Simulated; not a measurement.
## The Ti2CO2 MXene bilayer (AA) between two gates

How does the Ti2CO2 MXene bilayer (AA) take up charge from its gate?

Method: plane-wave DFT, PBE-D3(BJ), built-in PAW.

**1. The starting structure**

The cell holds 10 atoms: 4 O, 4 Ti and 2 C. Cell: a = 3.100 Å, b = 3.100 Å, c = 30.186 Å, α = 90.0°, β = 90.0°, γ = 120.0°. Regions: layer 1: Ti2CO2 MXene, 5 atoms (2 O, 2 Ti and 1 C); layer 2: Ti2CO2 MXene, 5 atoms (2 O, 2 Ti and 1 C). Vacuum lies along c.

**2. Relaxation**

The starting cell is a guess, so the in-plane lattice and the atoms are relaxed first, with the slab cut off from its images along the normal. The program lengthens the vector along the normal by itself, so c and the volume that it reports differ from the typed ones.

Contents of input.yaml:

```yaml
crystal:
  lattice:
    - [3.10024, 0.0, 0.0]
    - [-1.55012, 2.6848865978, 0.0]
    - [0.0, 0.0, 30.186120451]
  atoms:
    - { symbol: O, position: [0.3333333333, 0.6666666667, 0.2981502712] }
    - { symbol: Ti, position: [0.6666666667, 0.3333333333, 0.3345331515] }
    - { symbol: C, position: [0.0, 0.0, 0.3750574749] }
    - { symbol: Ti, position: [0.3333333333, 0.6666666667, 0.4155817983] }
    - { symbol: O, position: [0.6666666667, 0.3333333333, 0.4519646785] }
    - { symbol: O, position: [0.3333333333, 0.6666666667, 0.5480353215] }
    - { symbol: Ti, position: [0.6666666667, 0.3333333333, 0.5844182017] }
    - { symbol: C, position: [0.0, 0.0, 0.6249425251] }
    - { symbol: Ti, position: [0.3333333333, 0.6666666667, 0.6654668485] }
    - { symbol: O, position: [0.6666666667, 0.3333333333, 0.7018497288] }
  periodic: [true, true, false]
kpoints:
  mp_grid: { grid: [12, 12, 1] }
hamiltonian:
  xc: pbe
  dispersion: d3bj
scf:
  occupations: { method: fermi_dirac, width: 0.05 }
  convergence: { dr2_threshold: 1.0e-09 }
relax:
  f_tol: 0.004
  max_steps: 90
  cell: {}
output:
  write_potential: true
  write_density: true
  volumetric_format: npy
```

Run with:

```sh
> dft run input.yaml --threads 8 --pin off --max-ram 12288MiB --backend cpu --events-out ev --progress --plain --runs-dir out
```

Numbers of over 12 decimals in the logs are rounded to 6 here.

The log of the run:

```text
Warning: crystal.periodic: the lattice vector that does not repeat stood 0.000° off the slab's normal, 30.186 Å along it as the deck builds it. The run solves the slab on a vector along the normal, 48.172 Å long, with every atom where it was (on the deck's vector they left 18.00 Å outside them, and the widest stretch free of ions among them is 2.90 Å). A fractional position that the run reports is one of the run's ce [...]
Warning: relax.cell: scf.convergence.dr2_threshold = 1e-9 eV is looser than the 2.03159561572e-10 eV advised for a relaxation that steers and ends on the stress (1e-10 eV for each atom of the cell: 10, times the square of relax.cell.stress_2d_tol = 0.05 N/m over 22.2 Å (the atoms' height at the walk's start and 5 Å past either face), 2.254e-2 GPa, over a crystal's default 0.05). What an SCF threshold leaves in a stress goes as its square root, and in the free energy as the threshold itself, and one threshold admits the most on a small cell: [figures from the program's tests cut] Set scf.convergence.dr2_threshold to 2.03159561572e-10 eV or tighter. [rest of the remark cut]
crystal.periodic: the lattice vector that does not repeat stood 0.000° off the slab's normal, 30.186 Å along it as the deck builds it. The run solves the slab on a vector along the normal, 48.172 Å long, with every atom where it was (on the deck's vector they left 18.00 Å outside them, and the widest stretch free of ions among them is 2.90 Å). A fractional position that the run reports is one of the run's cell, which [...]
Engine: dft, aarch64-unknown-linux-gnu
Pseudopotentials: kind: paw
Pseudopotential: O, paw, valence charge 6, recommended cutoff 420 eV (normal), O.paw
Pseudopotential: Ti, paw, valence charge 12, recommended cutoff 420 eV (normal), Ti.paw
Pseudopotential: C, paw, valence charge 4, recommended cutoff 420 eV (normal), C.paw
Functional definition: PBE
  parameter kappa = 0.804
  parameter beta = 0.066725
  exchange = pbe_x(kappa = kappa, mu = beta*pi^2/3)
  correlation = pbe_c(beta = beta)
Crystal: 10 atoms, lattice volume = 400.976 Å³
Basis set: ecut = 420 eV, 7817 PW (Γ), exchange–correlation on 48×48×648 points (8 copies of the dense FFT grid, shifted against one another)
Bands: 50, of which v1, the nominal top of the filled ones, is band 40 counted from 1 (39 counted from 0)
Symmetry: 12 space group operations
Space group: P-3m1 (ITA 164), of the structure as read, at distance tolerance 7.4e-5 Å
k-points: 19 of 144
Non-local potential: O, projectors of the file, l = 0: 2, l = 1: 2, l = 2: 1
Non-local potential: Ti, projectors of the file, l = 0: 3, l = 1: 2, l = 2: 3, l = 3: 1
Non-local potential: C, projectors of the file, l = 0: 2, l = 1: 2, l = 2: 1
PAW form: soft (Blöchl's): semilocal exchange-correlation on the pseudo side does not see the compensation charge
PAW one-centre angular grid: O, 110 points (default); XC on 64 Gauss nodes
PAW one-centre angular grid: Ti, 590 points (default); XC on 64 Gauss nodes
PAW one-centre angular grid: C, 110 points (default); XC on 64 Gauss nodes
Initial density: superposition of atomic densities (neutral atoms: chi_scale 0, normalization atom), corrected by the library's trained network
Initial wavefunctions: pseudopotential atomic-orbital guess
Functional: x = pbe(κ = 0.804, μ = 0.219515), c = pbe(β = 0.066725)
SCF iter   1: F=—  HF=-12781.704964 eV  |F-HF|=—  |Δ(HF+E_count)|=         —  Δρ=5.28e-3  dr2=2.10e-1  ethr=1.77e-3  ⟨swp⟩=9.7  Hψ=5389  notcnv=0  defer=2
preconditioner: auto → LDOS  [insulator: Δε(μ)=0.351 eV  Ē_g=7.958 eV  σ=0.050 eV  W_gap=0.94  n_scr=30 (ndim 8)  ℏωp=12.8 eV  f_vac=0.694  D(μ)=0.08/eV (n_scr^D=2)  ε∞_Penn≈3.6  β→1.0]
SCF iter   2: F=—  HF=-12781.934138 eV  |F-HF|=—  |Δ(HF+E_count)|=   2.29e-1  Δρ=1.86e-2  dr2=2.41e0  ethr=2.62e-4  ⟨swp⟩=4.8  Hψ=2860  notcnv=0  defer=68  recentre
SCF iter   3: F=—  HF=-12781.681684 eV  |F-HF|=—  |Δ(HF+E_count)|=   2.52e-1  Δρ=3.14e-3  dr2=6.70e-2  ethr=2.62e-4  ⟨swp⟩=4.4  Hψ=2250  notcnv=0  defer=68
SCF iter   4: F=—  HF=-12781.674351 eV  |F-HF|=—  |Δ(HF+E_count)|=   7.33e-3  Δρ=3.55e-4  dr2=5.53e-4  ethr=8.37e-5  ⟨swp⟩=2.2  Hψ=1511  notcnv=0  defer=68
SCF iter   5: F=—  HF=-12781.674866 eV  |F-HF|=—  |Δ(HF+E_count)|=   5.16e-4  Δρ=2.67e-4  dr2=3.54e-4  ethr=6.92e-7  ⟨swp⟩=4.1  Hψ=2304  notcnv=0  defer=68
SCF iter   6: F=—  HF=-12781.674852 eV  |F-HF|=—  |Δ(HF+E_count)|=   1.45e-5  Δρ=1.01e-4  dr2=3.92e-5  ethr=4.43e-7  ⟨swp⟩=2.8  Hψ=1454  notcnv=0  defer=68
SCF iter   7: F=—  HF=-12781.674899 eV  |F-HF|=—  |Δ(HF+E_count)|=   4.74e-5  Δρ=4.66e-5  dr2=1.31e-5  ethr=4.89e-8  ⟨swp⟩=3.7  Hψ=2230  notcnv=0  defer=68
SCF iter   8: F=—  HF=-12781.674892 eV  |F-HF|=—  |Δ(HF+E_count)|=   6.90e-6  Δρ=2.27e-5  dr2=1.74e-6  ethr=1.64e-8  ⟨swp⟩=2.8  Hψ=1418  notcnv=0  defer=68
SCF iter   9: F=—  HF=-12781.675117 eV  |F-HF|=—  |Δ(HF+E_count)|=   2.25e-4  Δρ=9.23e-6  dr2=3.47e-7  ethr=2.18e-9  ⟨swp⟩=3.2  Hψ=1976  notcnv=0  defer=68
SCF iter  10: F=—  HF=-12781.675117 eV  |F-HF|=—  |Δ(HF+E_count)|=   2.18e-9  Δρ=4.75e-6  dr2=8.05e-8  ethr=4.34e-10  ⟨swp⟩=2.4  Hψ=1467  notcnv=0  defer=68
SCF iter  11: F=—  HF=-12781.675117 eV  |F-HF|=—  |Δ(HF+E_count)|=   8.72e-9  Δρ=1.21e-6  dr2=5.28e-9  ethr=1.01e-10  ⟨swp⟩=3.2  Hψ=1710  notcnv=0  defer=68
SCF iter  12: F=-12781.675117 eV  HF=-12781.675117 eV  |F-HF|=4.26e-10  |Δ(HF+E_count)|=  1.15e-10  Δρ=4.44e-7  dr2=7.99e-10  ethr=1.25e-12  ⟨swp⟩=12.6  Hψ=7589  notcnv=0
SCF 1 converged in 12 iterations: F = -12781.675117 eV  dr2 = 7.99e-10
  greatest PAW one-centre occupation: 0.999 electrons in one spin orbital (limit 2), on the Ti atom at site 6 (counted from 0), in its partial waves of l = 0
relax step   1: F+E_penalty+E_count = -12781.67511743 eV  Δ(F+E_penalty+E_count) = +0.000e0 eV  max|allowed force component| = 3.645e0 eV/Å  Δτ_max = 0.0000 Å  P = -28.573 N/m  Ω = 400.976 Å³  fix = [c, alpha, beta]  reactions: c -0.000 N/m  (12 SCF iters, accepted)
Crystal: 10 atoms, lattice volume = 377.067 Å³
Basis set: ecut = 420 eV, 7121 PW (Γ), exchange–correlation on 48×48×648 points (8 copies of the dense FFT grid, shifted against one another)
Initial density: handed on by an earlier stage of this run
Initial wavefunctions: those handed on with the density
iter 1 solved again at ethr=9.82e-4 eV; its pass at ethr=3.10e-3 eV (dr2=7.86e-1 eV) is discarded
SCF iter   1: F=—  HF=-12783.468782 eV  |F-HF|=—  |Δ(HF+E_count)|=         —  Δρ=1.56e-2  dr2=8.01e-1  ethr=9.82e-4  ⟨swp⟩=2.1  Hψ=7260  notcnv=0
[...]
relax step   7: F+E_penalty+E_count = -12783.47217322 eV  Δ(F+E_penalty+E_count) = -5.108e-4 eV  max|allowed force component| = 7.727e-2 eV/Å  Δτ_max = 0.0227 Å  P = +0.189 N/m  Ω = 378.826 Å³  energy of the carried Pulay correction = +2.141e-2 eV  fix = [c, alpha, beta]  reactions: c +0.000 N/m  (12 SCF iters, accepted)
relax step   8: F+E_penalty+E_count = -12783.47246837 eV  Δ(F+E_penalty+E_count) = -2.952e-4 eV  max|allowed force component| = 3.749e-3 eV/Å  Δτ_max = 0.0138 Å  P = -0.089 N/m  Ω = 379.012 Å³  energy of the carried Pulay correction = +2.123e-2 eV  fix = [c, alpha, beta]  reactions: c -0.000 N/m  (10 SCF iters, accepted)
relax step   9: F+E_penalty+E_count = -12783.47256130 eV  Δ(F+E_penalty+E_count) = -9.294e-5 eV  max|allowed force component| = 3.075e-4 eV/Å  Δτ_max = 0.0009 Å  P = -0.010 N/m  Ω = 378.925 Å³  energy of the carried Pulay correction = +2.131e-2 eV  fix = [c, alpha, beta]  reactions: c -0.000 N/m  (8 SCF iters, accepted)
relax step  10: F+E_penalty+E_count = -12783.45813091 eV  Δ(F+E_penalty+E_count) = +1.443e-2 eV  max|allowed force component| = 1.115e-3 eV/Å  Δτ_max = 0.0000 Å  P = -0.431 N/m  Ω = 378.925 Å³  fix = [c, alpha, beta]  reactions: c -0.000 N/m  stress off target by 4.31e-1 N/m on what of the cell is left free  SCF on the basis re-selected at this cell (its energy is not comparable with the rows above)  (9 SCF iters)
relax step  11: F+E_penalty+E_count = -12783.45868580 eV  Δ(F+E_penalty+E_count) = -5.549e-4 eV  max|allowed force component| = 1.525e-3 eV/Å  Δτ_max = 0.0023 Å  P = +0.004 N/m  Ω = 378.466 Å³  energy of the carried Pulay correction = +4.305e-4 eV  fix = [c, alpha, beta]  reactions: c +0.000 N/m  (8 SCF iters, accepted)
iter 1 solved again at ethr=1.34e-6 eV; its pass at ethr=3.10e-3 eV (dr2=1.07e-3 eV) is discarded
SCF iter   1: F=—  HF=-12783.458008 eV  |F-HF|=—  |Δ(HF+E_count)|=         —  Δρ=6.22e-6  dr2=3.42e-8  ethr=1.34e-6  ⟨swp⟩=4.9  Hψ=8913  notcnv=0
eigensolver tolerance schedule: the retry pair's looser diagonalisation over-reported the residual by 31281.28 of it (diagonalisation noise at an unbounded share of the residual, at the tolerance the schedule requests for it); recorded, not acted on — ethr = c·dr2/N_el stays at c = 1.0e-1
preconditioner: auto → LDOS  [insulator: Δε(μ)=0.192 eV  Ē_g=8.720 eV  σ=0.050 eV  W_gap=0.74  n_scr=32 (ndim 8)  ℏωp=13.2 eV  f_vac=0.710  D(μ)=0.29/eV (n_scr^D=4)  ε∞_Penn≈3.3  β→1.0]
SCF iter   2: F=—  HF=-12783.458193 eV  |F-HF|=—  |Δ(HF+E_count)|=   1.85e-4  Δρ=5.80e-6  dr2=1.81e-7  ethr=4.28e-11  ⟨swp⟩=7.0  Hψ=4420  notcnv=0
SCF iter   3: F=—  HF=-12783.458193 eV  |F-HF|=—  |Δ(HF+E_count)|=   2.01e-8  Δρ=3.32e-6  dr2=6.18e-8  ethr=4.28e-11  ⟨swp⟩=3.5  Hψ=2050  notcnv=0
SCF iter   4: F=—  HF=-12783.458193 eV  |F-HF|=—  |Δ(HF+E_count)|=   8.32e-9  Δρ=9.59e-7  dr2=6.31e-9  ethr=4.28e-11  ⟨swp⟩=3.1  Hψ=1706  notcnv=0
SCF iter   5: F=—  HF=-12783.458193 eV  |F-HF|=—  |Δ(HF+E_count)|=   1.57e-9  Δρ=1.08e-6  dr2=1.96e-8  ethr=7.89e-12  ⟨swp⟩=3.2  Hψ=1915  notcnv=0  recentre
SCF iter   6: F=-12783.458193 eV  HF=-12783.458193 eV  |F-HF|=5.82e-10  |Δ(HF+E_count)|=   1.52e-9  Δρ=3.40e-7  dr2=5.44e-10  ethr=1.25e-12  ⟨swp⟩=14.3  Hψ=8446  notcnv=0
SCF 12 converged in 6 iterations: F = -12783.458193 eV  dr2 = 5.44e-10
relax step  12: F+E_penalty+E_count = -12783.45819311 eV  Δ(F+E_penalty+E_count) = +4.927e-4 eV  max|allowed force component| = 1.515e-3 eV/Å  Δτ_max = 0.0000 Å  P = -0.003 N/m  Ω = 378.466 Å³  fix = [c, alpha, beta]  reactions: c -0.000 N/m  stress off target by 2.99e-3 N/m on what of the cell is left free  SCF on the basis re-selected at this cell (its energy is not comparable with the rows above)  (6 SCF iters)
basis re-selected at this cell: Δ(F+E_penalty+E_count) = +4.927e-4 eV, ΔP = -0.007 N/m vs the last step (what re-selecting the basis moved, of the pressure what is left beyond the Pulay correction that the steps carried, after the strain that the cell walked since its last selection, with what the two solves' SCF thresholds leave and, on support functions, any second-order correction that the steps lacked; it is no m [...]
WARN: The output density's exchange-correlation potential varies sharply where the density is thin. Do not read a vacuum level from v_tot or v_xc, or from such a field of the output density. On a cell that repeats whose density bears no net charge and no dipole along the vacuum's axis use v_es (v_loc + v_h of the components); under efield.dipole_correction with no amplitude use v_es + v_field, which holds any externa [...]
SCF converged after 6 iterations
Free energy (F): -12783.458193 eV
Harris-Foulkes:  -12783.458193 eV  (|F-HF|=5.82e-10)
Internal energy: -12783.455465 eV  (E = F + TS)
E sigma→0 (E₀):  -12783.456829 eV
Entropy (-TS):   -0.002728 eV (-0.273 meV/atom)
Fermi energy:    -5.757827 eV
--- Per-component energies (eV) ---
  E_band       = -2074.414774
  E_kinetic    = 1973.133598
  E_local      = -570579.765078  (includes V_loc(G=0)·N_el)
  E_nonlocal   = 261.282649
  E_hartree    = 284044.980922
  E_xc         = -787.924081
  E_vxc        = -992.633325  (∫ρ·V_xc dr)
  E_paw        = -5012.488435  (= ΣΔE_a)
  E_vpaw       = -826.399668  (= ΣTr[D̂ρ^β])
  E_aug_tail   = 0.010506  (compensation charges beyond the density's cutoff)
  E_ewald      = 277319.999216
  E_disp       = -2.684762  (pairwise vdW)
  E_smearing   = -0.002728  (= −TS)
  E_closure    = 0.000000  (closes the sum)
  Σ components = -12783.458193   (vs F -12783.458193, Δ=0.00e0)
--- Forces (eV/Å), atoms counted from 1 ---
  atom   1  O     -0.00000000     0.00000000     0.00088563
  atom   2  Ti     0.00000000     0.00000000    -0.00082805
  atom   3  C      0.00000000    -0.00000000     0.00092167
  atom   4  Ti     0.00000000    -0.00000000    -0.00151467
  atom   5  O      0.00000000    -0.00000000     0.00009014
  atom   6  O      0.00000000     0.00000000    -0.00009014
  atom   7  Ti     0.00000000     0.00000000     0.00151467
  atom   8  C      0.00000000     0.00000000    -0.00092167
  atom   9  Ti    -0.00000000    -0.00000000     0.00082805
  atom  10  O      0.00000000    -0.00000000    -0.00088563
  max |Σ_I F_I| component: 5.55e-17 eV/Å
--- 2D stress c σ (N/m, compression-positive) ---
       -0.002987       0.000000      -0.000000
        0.000000      -0.002987      -0.000000
       -0.000000      -0.000000      -0.000000
  P = ½ c Tr σ = -0.0030 N/m
--- Band table (eV; the first three rows and the last of 19) ---
  k-point 0: bands = [... 36 lower, -5.8569, -5.8569, -5.8380, -5.8380, -5.1887, -5.1887, -5.1784, -5.1784, ... 6 higher]
  k-point 1: bands = [... 36 lower, -6.6017, -6.5669, -6.3312, -6.3068, -5.0104, -4.9684, -4.7390, -4.7115, ... 6 higher]
  k-point 2: bands = [... 36 lower, -6.9008, -6.8791, -6.8779, -6.7979, -5.1810, -5.0955, -4.4916, -4.4672, ... 6 higher]
  k-point 18: bands = [... 36 lower, -8.7640, -8.7640, -8.6319, -8.6319, -4.6644, -4.6594, -4.2250, -4.2250, ... 6 higher]
  the weakly bound empty levels are not read free of the cell's end (no_gap_told)
--- Relaxed structure (10 steps of the walk, 10 accepted, 2 SCFs on fresh bases) ---
  F+E_penalty+E_count = -12783.45819311 eV   max|allowed force component| = 1.515e-3 eV/Å   (the final SCF, on the basis selected at the relaxed cell)
  cell:  # Å, volume = 378.4662 Å³
    - [3.011964, 0.0, 0]
    - [-1.505982, 2.608437, 0]
    - [0, 0, 48.172241]
  atoms:
    - { symbol: O, position: [0.333333, 0.666667, 0.196331] }
    - { symbol: Ti, position: [0.666667, 0.333333, 0.215289] }
    - { symbol: C, position: [8.351721454323372e-18, 0, 0.242284] }
    - { symbol: Ti, position: [0.333333, 0.666667, 0.269300] }
    - { symbol: O, position: [0.666667, 0.333333, 0.288041] }
    - { symbol: O, position: [0.333333, 0.666667, 0.338588] }
    - { symbol: Ti, position: [0.666667, 0.333333, 0.357329] }
    - { symbol: C, position: [-8.351721454323372e-18, 0, 0.384345] }
    - { symbol: Ti, position: [0.333333, 0.666667, 0.411340] }
    - { symbol: O, position: [0.666667, 0.333333, 0.430298] }
```

The job ended after 48 s (8 threads of Arm Neoverse V2, shared host; peak memory 1.4 GiB).

Step by step:

```csv
step,energy less that of the first step (eV),largest force component (eV/Å),volume (Å³)
1,0.0000,3.6453,400.98
2,-1.6014,0.9037,377.07
3,-1.7099,0.5907,382.03
4,-1.7811,0.0474,378.37
5,-1.7918,0.1803,377.68
6,-1.7965,0.0193,378.82
7,-1.7971,0.0773,378.83
8,-1.7974,0.0037,379.01
9,-1.7974,0.0003,378.92
10*,-1.7830,0.0011,378.92
11,-1.7836,0.0015,378.47
12*,-1.7831,0.0015,378.47
```

Relaxation steps marked * repeat the geometry before them on a plane-wave basis chosen anew for their cell, so energy and pressure can jump there.

Forces are held to the 12 operations that the run works with; a distortion that breaks them can't arise in this run.

```csv
cell as run,before,after,change
a (Å),3.100,3.012,-2.8 %
b (Å),3.100,3.012,-2.8 %
```

The atoms that moved most (Å, along periodic axes as changes of fractional coordinates times the final cell, across vacuum about the mean position):

```csv
atom,dx,dy,dz,length
O10,0.000,0.000,-0.458,0.458
O1,0.000,0.000,0.458,0.458
Ti7,0.000,0.000,-0.428,0.428
Ti4,0.000,0.000,0.428,0.428
C3,0.000,0.000,0.350,0.350
C8,0.000,0.000,-0.350,0.350
Ti2,0.000,0.000,0.273,0.273
Ti9,0.000,0.000,-0.273,0.273
```

Numbers from this step:

```yaml
energy_at_zero_smearing: -12783.4568 eV
```

The lattice constant a goes from 3.100 to 3.012 Å.

[end of part 1 of 4]

[Logs are printed without paths, hosts, clocks, repeated set-up lines and the standing remarks that a program may print on its own settings, such as how far it seeks lower states.]

[Hosts, paths, dates, database ids (printed as entryN), source tags and the programs' standing remarks are cut or masked in the printed files.]

[Maps of the electrostatic potential energy from the program leave out the sawtooth potential of an applied field or a dipole correction, so their vacuum need not be flat; planar profiles and work functions include it.]
